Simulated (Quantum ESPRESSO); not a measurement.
# Band extrema and thermoelectric coefficients of GaAs, part 6 of 7

Wanted: the gap, valleys, effective masses and constant-relaxation-time transport of GaAs.

Quantum ESPRESSO 7.5; DFT PBEsol, scalar-relativistic, plane waves, GBRV ultrasoft pseudopotentials.

So far. Step 4 (Ground state): At this level the gap is 0.44 eV on the k-mesh of the self-consistent run, which can miss the band edges. Step 6 (Bands along a path): On this path the gap is direct, 0.44 eV, with the valence top at Γ and the conduction bottom at Γ. The relaxed cell has a = 5.656 Å (conventional setting).

## 9. Curvature at the band edges

The curvature is taken from levels at small steps around each extremum, in 13 directions and at two step lengths.

The input, bands.in:

```
&CONTROL
  verbosity = 'high'
  calculation = 'bands'
  prefix      = 'x'
  outdir      = './tmp'
  pseudo_dir  = './pseudo'
/
&SYSTEM
  nbnd = 20
  ibrav       = 0
  nat         = 2
  ntyp        = 2
  ecutwfc     = 45.0
  ecutrho     = 270.0
  occupations = 'fixed'
/
&ELECTRONS
  diago_full_acc = .true.
  diago_thr_init = 1.0d-9
  conv_thr         = 1.0d-12
  mixing_beta      = 0.7
  electron_maxstep = 100
/
ATOMIC_SPECIES
 As     74.9216  As.upf
 Ga     69.7230  Ga.upf
CELL_PARAMETERS angstrom
     0.000000000    2.827986475    2.827986475
     2.827986475    0.000000000    2.827986475
     2.827986475    2.827986475    0.000000000
ATOMIC_POSITIONS crystal
 As     0.000000000   0.000000000   0.000000000
 Ga     0.250000000   0.250000000   0.250000000
K_POINTS crystal
 212
   0.000000000  0.000000000  0.000000000 1
   0.000000000  0.003600704  0.003600704 1
   0.003600704  0.000000000  0.003600704 1
   0.003600704  0.003600704  0.000000000 1
   0.002546082  0.002546082  0.005092165 1
  -0.002546082  0.002546082  0.000000000 1
   0.002546082  0.005092165  0.002546082 1
  -0.002546082  0.000000000  0.002546082 1
      [... 204 more points cut here ...]
```

On the command line:

```console
$ OMP_NUM_THREADS=1 mpirun -n 4 pw.x -nk 4 -in bands.in > bands.out
```

The program printed:

```text
[banner, memory and clock lines left out]
Program PWSCF v.7.5

     Atomic positions and unit cell read from directory:
     ./tmp/x.save/

     Message from routine setup:
     using ibrav=0 with symmetry is DISCOURAGED, use correct ibrav instead

     G-vector sticks info

     bravais-lattice index     =            0
     lattice parameter (alat)  =       7.5577  a.u.
     unit-cell volume          =     305.2520 (a.u.)^3
     number of atoms/cell      =            2
     number of atomic types    =            2
     number of electrons       =        24.00
     number of Kohn-Sham states=           20
     kinetic-energy cutoff     =      45.0000  Ry
     charge density cutoff     =     270.0000  Ry
     Exchange-correlation= SLA  PW   PSX  PSC
                           (   1   4  10   8   0   0   0)

     celldm(1)=   7.557727  celldm(2)=   0.000000  celldm(3)=   0.000000
     celldm(4)=   0.000000  celldm(5)=   0.000000  celldm(6)=   0.000000

     crystal axes: (cart. coord. in units of alat)
               a(1) = (   0.000000   0.707107   0.707107 )
               a(2) = (   0.707107   0.000000   0.707107 )
               a(3) = (   0.707107   0.707107   0.000000 )

     reciprocal axes: (cart. coord. in units 2 pi/alat)
               b(1) = ( -0.707107  0.707107  0.707107 )
               b(2) = (  0.707107 -0.707107  0.707107 )
               b(3) = (  0.707107  0.707107 -0.707107 )

     PseudoPot. # 1 for As read from file:
     ./pseudo/As.upf
     Pseudo is Ultrasoft + core correction, Zval =  5.0
     Using radial grid of  875 points,  6 beta functions with:
                l(1) =   0
                l(2) =   0
                l(3) =   1
                l(4) =   1
                l(5) =   2
                l(6) =   2
     Q(r) pseudized with  8 coefficients,  rinner =    1.300   1.300   1.300
                                                       1.300   1.300

     PseudoPot. # 2 for Ga read from file:
     ./pseudo/Ga.upf
     Pseudo is Ultrasoft + core correction, Zval = 19.0
     Using radial grid of  871 points,  6 beta functions with:
                l(1) =   0
                l(2) =   0
                l(3) =   1
                l(4) =   1
                l(5) =   2
                l(6) =   2
     Q(r) pseudized with  8 coefficients,  rinner =    1.250   1.250   1.250
                                                       1.250   1.250

     atomic species   valence    mass     pseudopotential
     As                5.00    74.92160     As( 1.00)
     Ga               19.00    69.72300     Ga( 1.00)

     24 Sym. Ops. (no inversion) found

   Cartesian axes

     site n.     atom                  positions (alat units)
         1        As     tau(   1) = (   0.0000000   0.0000000   0.0000000  )
         2        Ga     tau(   2) = (   0.3535534   0.3535534   0.3535534  )

   Crystallographic axes

     site n.     atom                  positions (cryst. coord.)
         1        As     tau(   1) = (  0.0000000  0.0000000  0.0000000  )
         2        Ga     tau(   2) = (  0.2500000  0.2500000  0.2500000  )

     number of k points=   212
                       cart. coord. in units 2pi/alat
        k(    1) = (   0.0000000   0.0000000   0.0000000), wk =   0.0094340
        k(    2) = (   0.0050922  -0.0000000   0.0000000), wk =   0.0094340
        k(    3) = (  -0.0000000   0.0050922   0.0000000), wk =   0.0094340
        k(    4) = (   0.0000000  -0.0000000   0.0050922), wk =   0.0094340
        k(    5) = (   0.0036007   0.0036007  -0.0000000), wk =   0.0094340
        k(    6) = (   0.0036007  -0.0036007  -0.0000000), wk =   0.0094340
        [...]

                       cryst. coord.
        k(    1) = (   0.0000000   0.0000000   0.0000000), wk =   0.0094340
        k(    2) = (   0.0000000   0.0036007   0.0036007), wk =   0.0094340
        k(    3) = (   0.0036007   0.0000000   0.0036007), wk =   0.0094340
        k(    4) = (   0.0036007   0.0036007   0.0000000), wk =   0.0094340
        k(    5) = (   0.0025461   0.0025461   0.0050922), wk =   0.0094340
        k(    6) = (  -0.0025461   0.0025461  -0.0000000), wk =   0.0094340
        [...]

     Dense  grid:    22995 G-vectors     FFT dimensions: (  40,  40,  40)

     Smooth grid:    12387 G-vectors     FFT dimensions: (  36,  36,  36)

     Dynamical RAM for                 wfc:       0.47 MB

     Dynamical RAM for     wfc (w. buffer):       0.47 MB

     Dynamical RAM for           str. fact:       0.70 MB

     Dynamical RAM for           local pot:       0.00 MB

     Dynamical RAM for          nlocal pot:       0.85 MB

     Dynamical RAM for                qrad:       2.64 MB

     Dynamical RAM for          rho,v,vnew:       2.52 MB

     Dynamical RAM for           G-vectors:       1.41 MB

     Dynamical RAM for          h,s,v(r/c):       0.07 MB

     Dynamical RAM for          <psi|beta>:       0.01 MB

     Dynamical RAM for                 psi:       0.95 MB

     Dynamical RAM for                hpsi:       0.95 MB

     Dynamical RAM for                spsi:       0.95 MB

     Dynamical RAM for      wfcinit/wfcrot:       0.96 MB

     Dynamical RAM for           addusdens:      16.66 MB

     The potential is recalculated from file :
     ./tmp/x.save/charge-density

     Starting wfcs are   16 randomized atomic wfcs +    4 random wfcs

     Band Structure Calculation
     Davidson diagonalization with overlap

     Computing kpt #:     1  of    53 on this pool

     Computing kpt #:     2  of    53 on this pool

     Computing kpt #:     3  of    53 on this pool

     Computing kpt #:     4  of    53 on this pool

     Computing kpt #:     5  of    53 on this pool

     Computing kpt #:     6  of    53 on this pool

     Computing kpt #:     7  of    53 on this pool

     Computing kpt #:     8  of    53 on this pool
     c_bands:  1 eigenvalues not converged

     Computing kpt #:     9  of    53 on this pool

     Computing kpt #:    10  of    53 on this pool

     Computing kpt #:    11  of    53 on this pool

     Computing kpt #:    12  of    53 on this pool

     Computing kpt #:    13  of    53 on this pool

     Computing kpt #:    14  of    53 on this pool

     Computing kpt #:    15  of    53 on this pool

     Computing kpt #:    16  of    53 on this pool

[...]
c_bands:  1 eigenvalues not converged

[...]
c_bands:  1 eigenvalues not converged

[...]
c_bands:  1 eigenvalues not converged

[...]
Computing kpt #:    46  of    53 on this pool

     Computing kpt #:    47  of    53 on this pool

     Computing kpt #:    48  of    53 on this pool

     Computing kpt #:    49  of    53 on this pool

     Computing kpt #:    50  of    53 on this pool

     Computing kpt #:    51  of    53 on this pool

     Computing kpt #:    52  of    53 on this pool

     Computing kpt #:    53  of    53 on this pool

     ethr =  1.00E-09,  avg # of iterations = 60.9

     End of band structure calculation

          k = 0.0000 0.0000 0.0000 (  1471 PWs)   bands (ev):

   -86.9822 -86.9822 -86.9822  -7.5956  -7.5956  -7.5956  -7.5151  -7.5151
    -5.6088   7.1401   7.1401   7.1401   7.5820  10.8404  10.8404  10.8404
    14.5729  17.2726  17.2726  18.6231

          k = 0.0051-0.0000 0.0000 (  1471 PWs)   bands (ev):

   -86.9822 -86.9822 -86.9822  -7.5956  -7.5956  -7.5956  -7.5151  -7.5151
    -5.6086   7.1307   7.1394   7.1394   7.5913  10.8396  10.8414  10.8414
    14.5742  17.2676  17.2729  18.6235

          k =-0.0000 0.0051 0.0000 (  1471 PWs)   bands (ev):

   -86.9822 -86.9822 -86.9822  -7.5956  -7.5956  -7.5956  -7.5151  -7.5151
    -5.6086   7.1307   7.1394   7.1394   7.5913  10.8396  10.8414  10.8414
    14.5742  17.2676  17.2729  18.6235

          k = 0.0000-0.0000 0.0051 (  1471 PWs)   bands (ev):

   -86.9822 -86.9822 -86.9822  -7.5956  -7.5956  -7.5956  -7.5151  -7.5151
    -5.6086   7.1307   7.1394   7.1394   7.5913  10.8396  10.8414  10.8414
    14.5742  17.2676  17.2729  18.6236

     [... levels at further points cut ...]
          k = 0.0110-0.0110-0.0110 (  1471 PWs)   bands (ev):

   -86.9822 -86.9822 -86.9822  -7.5959  -7.5956  -7.5956  -7.5151  -7.5151
    -5.6059   7.0227   7.1358   7.1358   7.6874  10.8433  10.8468  10.8468
    14.5913  17.2397  17.2397  18.6034

     XML data file, pseudopotentials, collected wavefunctions
```

Wall time 34 s (4 MPI ranks of Arm Neoverse V1, shared host); peak memory 0.08 GiB; 2.3 min of CPU time.

This step gave:

| Quantity | Value |
| --- | --- |
| gap | 0.4419 eV |
| least direct gap at the extrema | 0.4419 eV |

Principal masses from central differences at 0.008 and 0.03 1/Å; none where several bands meet, where no mass tensor could be fitted or where the gap at the point is too small for a parabola; 0.04 and 0.08 1/Å away from Γ, extrapolated to zero step, since the plane-wave count jumps with k. Band extrema:

```
      band     point  k1      k2      k3  valleys in the zone  degeneracy  E - E_VBM (eV)  direct gap there (eV)  m1 (m_e)  m2 (m_e)  m3 (m_e)  DOS mass of one valley (m_e)  conductivity mass (m_e)  non-parabolicity (1/eV)
conduction         Γ   0       0       0                    1           1          0.4419                 0.4419    0.0262    0.0262    0.0262                        0.0262                   0.0262                      2.2
conduction         L   0       0     0.5                    4           1          0.9245                  2.069    0.0991    0.0991      1.67                         0.254                    0.144                     0.35
conduction  Γ-X 0.86   0  0.4301  0.4301                    6           1           1.311                   3.92     0.213     0.213      1.11                          0.37                    0.292                        -
   valence         Γ   0       0       0                    1           3               0                 0.4419         -         -         -                             -                        -                        -
```

Cartesian directions of the cell. Directional masses, by row:

```
      band     point  branch from the edge  offset from the edge (eV)  m along 100 (m_e)  m along 010 (m_e)  m along 001 (m_e)  m along 110 (m_e)  m along 101 (m_e)  m along 011 (m_e)  m along 111 (m_e)
conduction         Γ                     1                          0             0.0261             0.0261             0.0261             0.0262             0.0262             0.0262             0.0262
conduction         L                     1                          0              0.144              0.144              0.144              0.266             0.0992             0.0992              0.111
conduction  Γ-X 0.86                     1                          0               1.12              0.213              0.213              0.358              0.358              0.214              0.292
   valence         Γ                     1                          0               0.34               0.34               0.34               2.45               2.45               2.45                0.8
   valence         Γ                     2                          0               0.34               0.34               0.34               0.34               0.34               0.34                0.8
   valence         Γ                     3                          0              0.026              0.026              0.026             0.0245             0.0245             0.0245              0.024
```

The band alignment (eV, zero at the valence-band maximum):

```
                     energy (eV)
       conduction Γ         0.44
       conduction L         0.93
conduction Γ-X 0.86         1.31
          valence Γ         0.00
          valence Γ         0.00
          valence Γ         0.00
```

The refined gap is 0.442 eV, within a few meV of the value on the ground-state mesh. The valence top is threefold here, which spin–orbit coupling would split.

(Continued in part 7 of 7.)

[Launcher and loader lines and one remark on files are left out of these logs.]

[Logs are printed without paths, hosts, clocks, repeated set-up lines and the standing remarks that a program may print on its own settings, such as how far it seeks lower states.]

[Hosts, paths, dates, database ids (printed as entryN), source tags and the programs' standing remarks are cut or masked in the printed files.]
